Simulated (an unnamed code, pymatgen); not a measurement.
## Indexing a powder pattern

Radiation: X-rays of λ = 0.5 Å. One phase. It contains Au and Cs. Its calculated density is 11.10 g/cm³.

Calculated pattern (pymatgen): kinematic powder X-ray diffraction, neutral independent atoms without anomalous dispersion, Lorentz-polarisation factor of an unpolarised beam without monochromator, isotropic B of 0.59 Å² (Au) and 0.65 Å² (Cs). Listed are lines of intensity 0.5 or more between 2° and 30°.

```
2θ (°)      I
 5.790   20.1
 9.461   15.2
11.099  100.0
11.594   55.9
13.396   13.1
14.604    6.7
16.425    6.5
17.429   37.4
18.988   35.6
19.867    5.4
21.254    2.9
22.046   13.3
22.304   24.4
23.309    3.3
24.037    2.9
25.207    3.1
25.884   22.7
26.979    5.4
27.616    0.9
28.649    1.4
29.253   11.2
29.452    9.1
```

Q: What are the crystal system, the lattice parameters and the possible space groups?

Take 1/d² = (2 sin θ/λ)² for each line. The values are whole multiples N of one number, 0.013603 Å⁻², so the metric is cubic with N = h² + k² + l².

```
2θ (°)  1/d² (Å⁻²)   N       hkl  a = d√N (Å)
 5.790     0.04081   3       111       8.5735
 9.461     0.10882   8       220       8.5742
11.099     0.14963  11       311       8.5740
11.594     0.16323  12       222       8.5742
13.396     0.21766  16       400       8.5737
14.604     0.25847  19       331       8.5738
16.425     0.32647  24       422       8.5740
17.429     0.36729  27  511, 333       8.5739
18.988     0.43531  32       440       8.5739
19.867     0.47613  35       531       8.5738
21.254     0.54414  40       620       8.5738
22.046     0.58494  43       533       8.5739
22.304     0.59853  44       622       8.5740
23.309     0.65293  48       444       8.5741
24.037     0.69374  51  711, 551       8.5741
25.207     0.76180  56       642       8.5738
25.884     0.80256  59  731, 553       8.5741
26.979     0.87062  64       800       8.5739
27.616     0.91141  67       733       8.5740
28.649     0.97941  72  822, 660       8.5740
29.253     1.02024  75  751, 555       8.5739
29.452     1.03386  76       662       8.5739
```

Cell: a = 8.5739 Å; volume 630.3 Å³.

All indices obey h, k, l all odd or all even, so the lattice is face-centred (F). Further conditions: 0kl: k+l=4n (conditions on zones mark glide planes, those on rows screw axes). Absences alone leave Fd-3 and Fd-3m; intensities must choose among them.

The cell's mass is ρV/1.6605 = 4215 u, which 8 × CsAu2 (526.84 u each) matches.

The structure behind the pattern is CsAu₂ in Fd-3m (no. 227, origin choice 1):

| site | atom | x | y | z |
| --- | --- | --- | --- | --- |
| 16c | Au | 3/8 | 1/8 | 3/8 |
| 8b | Cs | 1/4 | 3/4 | 1/4 |

The structure is made up (other elements in a known structure type) and was relaxed with DFT (r2SCAN) in that symmetry; it need not be stable.

Run times and hardware (CsAu2), all on 4 threads of Intel Xeon Platinum 8259CL at 2.50GHz (Skylake/Cascade Lake), shared host:

| program | run | level | atoms | k-mesh | cutoff | wall time |
| --- | --- | --- | --- | --- | --- | --- |
| pymatgen | X-ray powder pattern | – | – | – | – | 2.5 s |
| unnamed code | cell relaxation | r2SCAN | 6 | 5×5×5 | 500 eV | 39 s |

[Logs are printed without paths, hosts, clocks, repeated set-up lines and the standing remarks that a program may print on its own settings, such as how far it seeks lower states.]

[A formula made up here can match a known compound.]
